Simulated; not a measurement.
## One crystal, many levels of theory: GaN (honeycomb bilayer)

Wanted: a ladder of band gaps for GaN (honeycomb bilayer), cheapest first.

Main program and level: unnamed code; density functionals, hybrids and G0W0, plane waves, PAW.

## Step 1: The structure

The cell holds 4 atoms: 2 Ga and 2 N. Cell: a = 3.211 Å, b = 3.211 Å, c = 29.400 Å, α = 90.0°, β = 90.0°, γ = 120.0°. Regions: layer 1 (GaN-hc), 2 atoms (1 Ga and 1 N); layer 2 (GaN-hc), 2 atoms (1 Ga and 1 N). Vacuum lies along c.

The structure was relaxed with PBE-D3(BJ). The runs that relaxed it are not among those shown. The Coulomb interaction is cut off across the vacuum.

## Step 2: PBE on the 9×9×1 mesh

Levels along a band path, at the cheap level, show where the edges lie and whether the meshes to come will hold them.

This step: DFT, PBE, plane waves, PAW; PAW set soft_1.

input.yaml reads:

```yaml
crystal:
  lattice:
    - [3.2113904918, 0.0, 0.0]
    - [-1.6056952459, 2.7811457474, 0.0]
    - [0.0, 0.0, 29.4]
  atoms:
    - { symbol: Ga, position: [0.3333333333, 0.6666666667, 0.4485857969] }
    - { symbol: "N", position: [0.6666666667, 0.3333333333, 0.4473506236] }
    - { symbol: Ga, position: [0.0, 0.0, 0.5521986251] }
    - { symbol: "N", position: [0.3333333333, 0.6666666667, 0.5526493764] }
  periodic: [true, true, false]
kpoints:
  mp_grid: { grid: [9, 9, 1] }
  band_path:
    path:
      - [0, 0, 0]
      - [0.5, 0, 0]
      - [0.3333333333333, 0.3333333333333, 0]
      - [0, 0, 0]
    npoints: 10
hamiltonian:
  xc: pbe
  pseudopotentials: { kind: paw, paw: { folder: soft_1 } }
scf:
  occupations: { method: fermi_dirac, width: 0.02 }
  n_extra_bands: 5
output:
  eigenvalues: true
  write_density: true
  write_potential: true
  elf: true
  volumetric_format: npy
```

Command:

```bash
$ dft run input.yaml --threads 4 --pin off --max-ram 17510MiB --backend cpu --events-out ev --progress --plain --runs-dir out
```

Numbers of over 12 decimals in the logs are rounded to 6 here.

Log:

```text
scf.n_extra_bands = 5 over 18 filled bands (N_el = 36.0): the run solves 23 bands
Engine: dft, aarch64-unknown-linux-gnu
Pseudopotentials: kind: paw
Pseudopotential: Ga, paw, valence charge 13, recommended cutoff 420 eV (normal), soft_1/Ga.paw
Pseudopotential: N, paw, valence charge 5, recommended cutoff 420 eV (normal), soft_1/N.paw
Functional definition: PBE
  parameter kappa = 0.804
  parameter beta = 0.066725
  exchange = pbe_x(kappa = kappa, mu = beta*pi^2/3)
  correlation = pbe_c(beta = beta)
Crystal: 4 atoms, lattice volume = 262.582 Å³
Basis set: ecut = 420 eV, 5223 PW (Γ)
Bands: 23, of which v1, the nominal top of the filled ones, is band 18 counted from 1 (17 counted from 0)
Symmetry: 6 space group operations
Space group: P3m1 (ITA 156), of the structure as read, at distance tolerance 6.4e-5 Å
k-points: 12 of 81 (time reversal used)
Non-local potential: Ga, projectors of the file, l = 0: 2, l = 1: 2, l = 2: 3, l = 3: 1
Non-local potential: N, projectors of the file, l = 0: 2, l = 1: 2, l = 2: 1
PAW form: soft (Blöchl's): semilocal exchange-correlation on the pseudo side does not see the compensation charge
PAW one-centre angular grid: Ga, 590 points (default); XC on 64 Gauss nodes
PAW one-centre angular grid: N, 110 points (default); XC on 64 Gauss nodes
Initial density: superposition of atomic densities (neutral atoms: chi_scale 0, normalization atom)
Initial wavefunctions: pseudopotential atomic-orbital guess
Functional: x = pbe(κ = 0.804, μ = 0.219515), c = pbe(β = 0.066725)
SCF iter   1: F=—  HF=-8339.604780 eV  |F-HF|=—  |Δ(HF+E_count)|=         —  Δρ=7.51e-2  dr2=1.86e1  ethr=3.10e-3  ⟨swp⟩=10.8  Hψ=1835  notcnv=0
preconditioner: auto → Resta (q_TF=auto, 1.959 Å⁻¹)  ε∞=1.8  [insulator: Δε(μ)=3.787 eV  Ē_g=15.734 eV  σ=0.020 eV  W_gap=1.00  n_scr=18 (ndim 8)  ℏωp=13.7 eV  f_vac=0.742  D(μ)=0.00/eV (n_scr^D=0)  ε∞_Penn≈1.8  vacuum switching on, ρ_ref=1.8e-2 e/Å³]
SCF iter   2: F=—  HF=-8335.071002 eV  |F-HF|=—  |Δ(HF+E_count)|=    4.53e0  Δρ=3.85e-2  dr2=2.45e0  ethr=3.10e-3  ⟨swp⟩=4.5  Hψ=805  notcnv=0  defer=12
SCF iter   3: F=—  HF=-8334.471910 eV  |F-HF|=—  |Δ(HF+E_count)|=   5.99e-1  Δρ=1.19e-2  dr2=2.18e-1  ethr=3.10e-3  ⟨swp⟩=3.9  Hψ=718  notcnv=0  defer=12
SCF iter   4: F=—  HF=-8334.472234 eV  |F-HF|=—  |Δ(HF+E_count)|=   3.24e-4  Δρ=3.87e-3  dr2=2.17e-2  ethr=6.05e-4  ⟨swp⟩=4.7  Hψ=624  notcnv=0  defer=12
SCF iter   5: F=—  HF=-8334.451814 eV  |F-HF|=—  |Δ(HF+E_count)|=   2.04e-2  Δρ=8.89e-4  dr2=1.61e-3  ethr=6.03e-5  ⟨swp⟩=3.0  Hψ=689  notcnv=0  defer=12
SCF iter   6: F=—  HF=-8334.451524 eV  |F-HF|=—  |Δ(HF+E_count)|=   2.90e-4  Δρ=3.05e-4  dr2=4.95e-4  ethr=4.46e-6  ⟨swp⟩=3.8  Hψ=605  notcnv=0  defer=12
SCF iter   7: F=—  HF=-8334.451462 eV  |F-HF|=—  |Δ(HF+E_count)|=   6.22e-5  Δρ=1.37e-4  dr2=7.49e-5  ethr=1.37e-6  ⟨swp⟩=3.0  Hψ=421  notcnv=0  defer=12
SCF iter   8: F=—  HF=-8334.451403 eV  |F-HF|=—  |Δ(HF+E_count)|=   5.96e-5  Δρ=4.33e-5  dr2=5.59e-6  ethr=2.08e-7  ⟨swp⟩=2.8  Hψ=476  notcnv=0  defer=12
SCF iter   9: F=—  HF=-8334.451405 eV  |F-HF|=—  |Δ(HF+E_count)|=   2.71e-6  Δρ=2.65e-5  dr2=2.40e-6  ethr=1.55e-8  ⟨swp⟩=2.6  Hψ=442  notcnv=0  defer=12
SCF iter  10: F=—  HF=-8334.451405 eV  |F-HF|=—  |Δ(HF+E_count)|=   1.45e-7  Δρ=5.37e-6  dr2=1.11e-7  ethr=6.67e-9  ⟨swp⟩=3.1  Hψ=508  notcnv=0  defer=12
SCF iter  11: F=-8334.451405 eV  HF=-8334.451405 eV  |F-HF|=2.06e-8  |Δ(HF+E_count)|=   2.17e-8  Δρ=2.32e-6  dr2=2.41e-8  ethr=2.78e-10  ⟨swp⟩=14.1  Hψ=1485  notcnv=0
SCF 1 converged in 11 iterations: F = -8334.451405 eV  dr2 = 2.41e-8
[...]
NSCF: frozen V_eff on 31 k-points
WARN: The output density's exchange-correlation potential varies sharply where the density is thin. Do not read a vacuum level from v_tot or v_xc, or from such a field of the output density. On a cell that repeats whose density bears no net charge and no dipole along the vacuum's axis use v_es (v_loc + v_h of the components); under efield.dipole_correction with no amplitude use v_es + v_field, which holds any externa [...]
SCF converged after 11 iterations
Free energy (F): -8334.451405 eV
Harris-Foulkes:  -8334.451405 eV  (|F-HF|=2.06e-8)
Internal energy: -8334.451405 eV  (E = F + TS)
E sigma→0 (E₀):  -8334.451405 eV
Fermi energy:    -4.332996 eV
--- Per-component energies (eV) ---
  E_band       = -542.573216
  E_kinetic    = 477.405701
  E_local      = -75916.343403  (includes V_loc(G=0)·N_el)
  E_nonlocal   = -111.685337
  E_hartree    = 38065.995350
  E_xc         = -242.874735
  E_vxc        = -259.152944  (∫ρ·V_xc dr)
  E_paw        = -4245.004309  (= ΣΔE_a)
  E_vpaw       = -864.784762  (= ΣTr[D̂ρ^β])
  E_aug_tail   = 0.001305  (compensation charges beyond the density's cutoff)
  E_ewald      = 33638.054023
  E_smearing   = -0.000000  (= −TS)
  E_closure    = 0.000000  (closes the sum)
  Σ components = -8334.451405   (vs F -8334.451405, Δ=0.00e0)
--- Band table (eV; the first three rows and the last of 12) ---
  k-point 0: bands = [... 14 lower, -5.9625, -5.9625, -5.4308, -5.4308, -3.4970, -2.1163 (-2.1163°), -0.6215 (-0.6328°), -0.0180, ... 1 higher]
  k-point 1: bands = [... 14 lower, -6.7155, -6.3465, -6.2098, -5.6737, -2.7200, -1.5085 (-1.5085°), -0.3470 (-0.3594°), 0.2357, ... 1 higher]
  k-point 2: bands = [... 14 lower, -7.8537, -6.7818, -6.3013, -6.2369, -1.6443, -0.7318 (-0.7318°), 0.1840 (0.1817°), 0.8065, ... 1 higher]
  k-point 11: bands = [... 14 lower, -9.9094, -9.4017, -5.8106, -5.1844, -0.8383, 0.1560, 1.5832, 2.3877, ... 1 higher]
  ° read free of the cell's end (the report's vacuum.weakly_bound_levels)
```

The job ended after 8.1 s (4 threads of Arm Neoverse N1, shared host; peak memory 0.5 GiB).

This step gave:

| Property | Result |
| --- | --- |
| filled bands | 18 |
| gap | 1.687 eV |
| valence top at | K |
| conduction bottom at | Γ |
| least direct gap | 1.934 eV |
| cell height | 29.4 Å |
| thickness between outer atoms | 3.096 Å |
| ionisation potential (top face) | 4.878 eV |
| electron affinity (top face) | 3.191 eV |

The gap is indirect, with the least direct gap 0.25 eV higher.

## Step 3: PBE+SOC on the 9×9×1 mesh

Spin-orbit coupling can split or shift the edges; a non-collinear run measures by how much.

This step: DFT, PBE with spin-orbit coupling, plane waves, PAW; PAW set soft_1.

input.yaml, the sections that differ from step 2:

```yaml
kpoints:
  mp_grid: { grid: [9, 9, 1] }
  band_path:
    path: [[0.0, 0.0, 0.0], [0.5, 0.0, 0.0], [0.3333333333, 0.3333333333, 0.0]]
    npoints: 1
hamiltonian:
  xc: pbe
  pseudopotentials: { kind: paw_fr, paw: { folder: soft_1 } }
scf:
  occupations: { method: fixed }
  n_extra_bands: 10
magnetization:
  noncollinear: true
  spin_orbit: true
# crystal, output: as in step 2
```

Log:

```text
[...]
non-collinear run that drives no moment, with spin-orbit: no starting moment large enough to seed its density (crystal.atoms[].spin), no starting occupations that ask for one, no magnetisation constraint and no magnetic field, so the semilocal B_xc is pinned to zero
Crystal: 4 atoms, lattice volume = 262.582 Å³
Basis set: ecut = 420 eV, 5223 PW (Γ)
Bands: 46, of which v1, the nominal top of the filled ones, is band 36 counted from 1 (35 counted from 0)
Symmetry: 6 space group operations + 6 with time reversal
[...]
k-points: 12 of 81 (time reversal used)
Projection manifold: j_resolved (fully-relativistic pseudo-atomic orbitals)
[...]
site 1: m = (+0.0000, +0.0000, +0.0000) μB, |m| = 0.0000 μB  (R = 0.76 Å)
  site 2: m = (+0.0000, +0.0000, +0.0000) μB, |m| = 0.0000 μB  (R = 0.76 Å)
  site 3: m = (+0.0000, +0.0000, +0.0000) μB, |m| = 0.0000 μB  (R = 0.76 Å)
Free energy (F): -8334.612308 eV
[...]
Internal energy: -8334.612308 eV  (E = F + TS)
E sigma→0 (E₀):  -8334.612308 eV
Fermi energy:    -5.181245 eV
[...]
--- Band table (eV; the first three rows and the last of 12) ---
  k-point 0: bands = [... 32 lower, -5.4372, -5.4372, -5.4252, -5.4252, -3.4970, -3.4970, -2.1162 (-2.1162°), -2.1162 (-2.1162°), ... 6 higher]
  k-point 1: bands = [... 32 lower, -6.2104, -6.2101, -5.6741, -5.6739, -2.7203, -2.7201, -1.5090 (-1.5090°), -1.5082 (-1.5082°), ... 6 higher]
  k-point 2: bands = [... 32 lower, -6.3046, -6.3031, -6.2358, -6.2353, -1.6454, -1.6439, -0.7331 (-0.7331°), -0.7311 (-0.7312°), ... 6 higher]
  k-point 11: bands = [... 32 lower, -5.8144, -5.8077, -5.1879, -5.1812, -0.8409, -0.8395, 0.1534, 0.1546, ... 6 higher]
  ° read free of the cell's end (the report's vacuum.weakly_bound_levels)
[key lines of the parts left out:]
SCF converged after 10 iterations
Magnetization: |M| = 0.0000 μB,  M = (+0.0000, +0.0000, +0.0000) μB
```

Wall time 32 s (4 threads); peak memory 1.3 GiB; 2 min of CPU time.

Numbers from this step:

| Item | Value |
| --- | --- |
| gap | 1.684 eV |
| valence top at | K |
| conduction bottom at | Γ |
| least direct gap | 1.928 eV |
| cell height | 29.4 Å |
| thickness between outer atoms | 3.096 Å |
| ionisation potential (top face) | 4.875 eV |
| electron affinity (top face) | 3.190 eV |

The gap is that of PBE.

## Step 4: HSE06 on the 6×6×1 mesh

The screened hybrid is the usual rung above semilocal functionals: a quarter of exact exchange, cut off beyond a few ångström.

This step: DFT, HSE06, plane waves, PAW; PAW set soft_1.

input.yaml, the sections that differ from step 3:

```yaml
kpoints:
  mp_grid: { grid: [6, 6, 1] }
  band_path:
    path: [[0.0, 0.0, 0.0], [0.5, 0.0, 0.0], [0.3333333333, 0.3333333333, 0.0]]
    npoints: 1
hamiltonian:
  xc: hse06
  pseudopotentials: { kind: paw, paw: { folder: soft_1 } }
scf:
  occupations: { method: fixed }
  n_extra_bands: 5
# crystal, output: as in step 3
# magnetization: removed
```

Log:

```text
[...]
davidson cushion auto → on  (no smearing: the cushion is to keep the highest requested band from converging to the state above it; pin scf.eigensolver.cushion to override)
Crystal: 4 atoms, lattice volume = 262.582 Å³
Basis set: ecut = 420 eV, 5223 PW (Γ)
Bands: 23, of which v1, the nominal top of the filled ones, is band 18 counted from 1 (17 counted from 0)
[... 1 set-up line as in the run before ...]
[...]
k-points: 7 of 36 (time reversal used)
[...]
k-point 0: bands = [... 14 lower, -6.6489, -6.6489, -6.0932, -6.0932, -2.9631, -1.4799, -0.4237, 0.1977, ... 1 higher]
  k-point 1: bands = [... 14 lower, -8.0073, -7.2705, -7.1930, -6.6271, -1.6524, -0.5613, 0.2371, 0.7813, ... 1 higher]
  k-point 2: bands = [... 14 lower, -8.1358, -8.0312, -7.5568, -6.4934, -0.2813, -0.0537, 0.8392, 1.7211, ... 1 higher]
  k-point 6: bands = [... 14 lower, -10.8611, -10.3321, -6.5297, -5.9038, -0.2453, 0.8156, 2.4893, 3.3989, ... 1 higher]
  the weakly bound empty levels are not read free of the cell's end (exact_exchange)
[key lines of the parts left out:]
Free energy (F): -8335.237304 eV
Fermi energy:    -5.903804 eV
```

The job ended after 84 s (4 threads; peak memory 2.9 GiB; 5.1 min of CPU time).

Numbers from this step:

| Property | Result |
| --- | --- |
| gap | 2.941 eV |
| valence top at | K |
| conduction bottom at | Γ |
| least direct gap | 3.130 eV |
| ionisation potential (top face) | 5.580 eV |
| electron affinity (top face) | 2.639 eV |

The gap stands +1.25 eV against PBE.

## Step 5: G0W0@PBE, 6×6×1 mesh, 387 empty bands, screening to 75 eV, PAW set soft_1 files

G0W0 replaces the xc potential by the self-energy, built once from these orbitals. Only a window of levels is corrected, while the sums run over the empty bands that the input names. This step takes PAW set soft_1 files.

This step: G0W0 on PBE, plane waves, PAW; PAW set soft_1.

input.yaml reads:

```yaml
crystal:
  lattice:
    - [3.2113904918, 0.0, 0.0]
    - [-1.6056952459, 2.7811457474, 0.0]
    - [0.0, 0.0, 29.4]
  atoms:
    - { symbol: Ga, position: [0.3333333333, 0.6666666667, 0.4485857969] }
    - { symbol: "N", position: [0.6666666667, 0.3333333333, 0.4473506236] }
    - { symbol: Ga, position: [0.0, 0.0, 0.5521986251] }
    - { symbol: "N", position: [0.3333333333, 0.6666666667, 0.5526493764] }
  periodic: [true, true, false]
kpoints:
  mp_grid: { grid: [6, 6, 1] }
hamiltonian:
  xc: pbe
  pseudopotentials: { kind: paw, paw: { folder: soft_1 } }
scf:
  occupations: { method: fixed }
  convergence: { dr2_threshold: 1.0e-10 }
gw:
  n_empty_bands: 387
  ecut_chi: 75.0
  qp_bands: [v2, c2]
  qp_kpoints: band_edges
  screening: { model: contour_deformation }
```

Log:

```text
[...]
Crystal: 4 atoms, lattice volume = 262.582 Å³
Basis set: ecut = 420 eV, 5223 PW (Γ)
Bands: 22, of which v1, the nominal top of the filled ones, is band 18 counted from 1 (17 counted from 0)
[... 1 set-up line as in the run before ...]
[...]
k-points: 7 of 36 (time reversal used)
[...]
1    20     -1.0726    -8.2528    -3.0162   -12.2306  0.7865    -0.0860    -0.1110  root
[...]
6    17     -5.8062   -20.9010     3.2017   -17.0007  0.7288    -6.5198    -6.5047  root
     6    18     -5.1791   -21.1117     3.3056   -17.1046  0.7269    -5.8964    -5.8806  root
     6    19     -0.8364    -5.9182    -3.8126   -10.4070  0.7844    -0.1470    -0.1603  root
     6    20      0.1584    -6.2166    -3.8579   -10.8404  0.7809     0.9424     0.9244  root
[key lines of the parts left out:]
SCF converged after 13 iterations
Free energy (F): -8334.444305 eV
Fermi energy:    -5.179098 eV
```

The job ended after 4.4 min (4 threads; peak memory 3.2 GiB; 17 min of CPU time).

Numbers from this step:

| Property | Result |
| --- | --- |
| bands summed | 405 |
| plane waves in the screening matrix | 365 |
| G0W0 gap on the mesh | 3.242 eV |
| k of the valence top | 0.3333, 0.3333, 0 |
| k of the conduction bottom | 0, 0, 0 |
| starting gap on the mesh | 1.686 eV |
| least direct G0W0 gap on the computed points | 3.500 eV |

The gap on the mesh goes from 1.69 eV to 3.24 eV, a correction of +1.56 eV. Between the two edge states, bare exchange in place of the xc potential would open the gap by 7.84 eV, and correlation takes back 6.29 eV.

## Step 6: The ladder

Times are wall times on 4 threads of Arm Neoverse N1, shared host, good to a factor of about two. G0W0 rows are gaps on the mesh, lowered by the amount that the mesh misses the start's edges, a rough step that assumes the same correction there, and left as they are where G0W0 moved an edge. Each GW time includes its own self-consistent start, and the row with a band path holds that path's cost.

```tsv
level	mesh	empty bands, cutoff	gap (eV)	least direct gap (eV)	time
PBE	9×9×1	-	1.69	1.93	8.1 s
PBE+SOC	9×9×1	-	1.68	1.93	32 s
HSE06	6×6×1	-	2.94	3.13	84 s
G0W0@PBE	6×6×1	387, 75 eV	3.24	-	4.4 min
```

## Step 7: Summary of results

- PBE: 1.69 eV
- PBE+SOC: 1.68 eV
- HSE06: 2.94 eV
- G0W0@PBE: 3.24 eV (405 bands)
- how G0W0 is read: gap on the mesh, lowered by the amount that the mesh misses the start's edges, a rough step that assumes the same correction there
- known limits: not at the basis limit; coarse mesh for a sheet; no spin-orbit coupling

In words: No functional comes within 0.25 eV of G0W0@PBE. Of the functionals, HSE06 lies nearest G0W0@PBE (−0.30 eV), at 0.32 times its time. Spin-orbit coupling changes the PBE gap by −0.003 eV; only rows marked SOC hold it. Bands and cutoff are finite, so the gap is not at the basis limit. The miss can reach some tenths of an eV and take either sign; the mesh is an error of its own. The mesh in the plane is coarse for a sheet; gap and any exciton binding can still move on denser ones.

[Paths, hosts, dates, memory and timing lines, banners, echoed tables and standing remarks are left out of the program output.]

[Logs are printed without paths, hosts, clocks, repeated set-up lines and the standing remarks that a program may print on its own settings, such as how far it seeks lower states.]

[Runs of the session that timed out or met a known fault of the program may be left out.]

[Cells called generated may have been cut or substituted from an entry of the Crystallography Open Database or the Materials Project.]

[Hosts, paths, dates, database ids (printed as entryN), source tags and the programs' standing remarks are cut or masked in the printed files.]
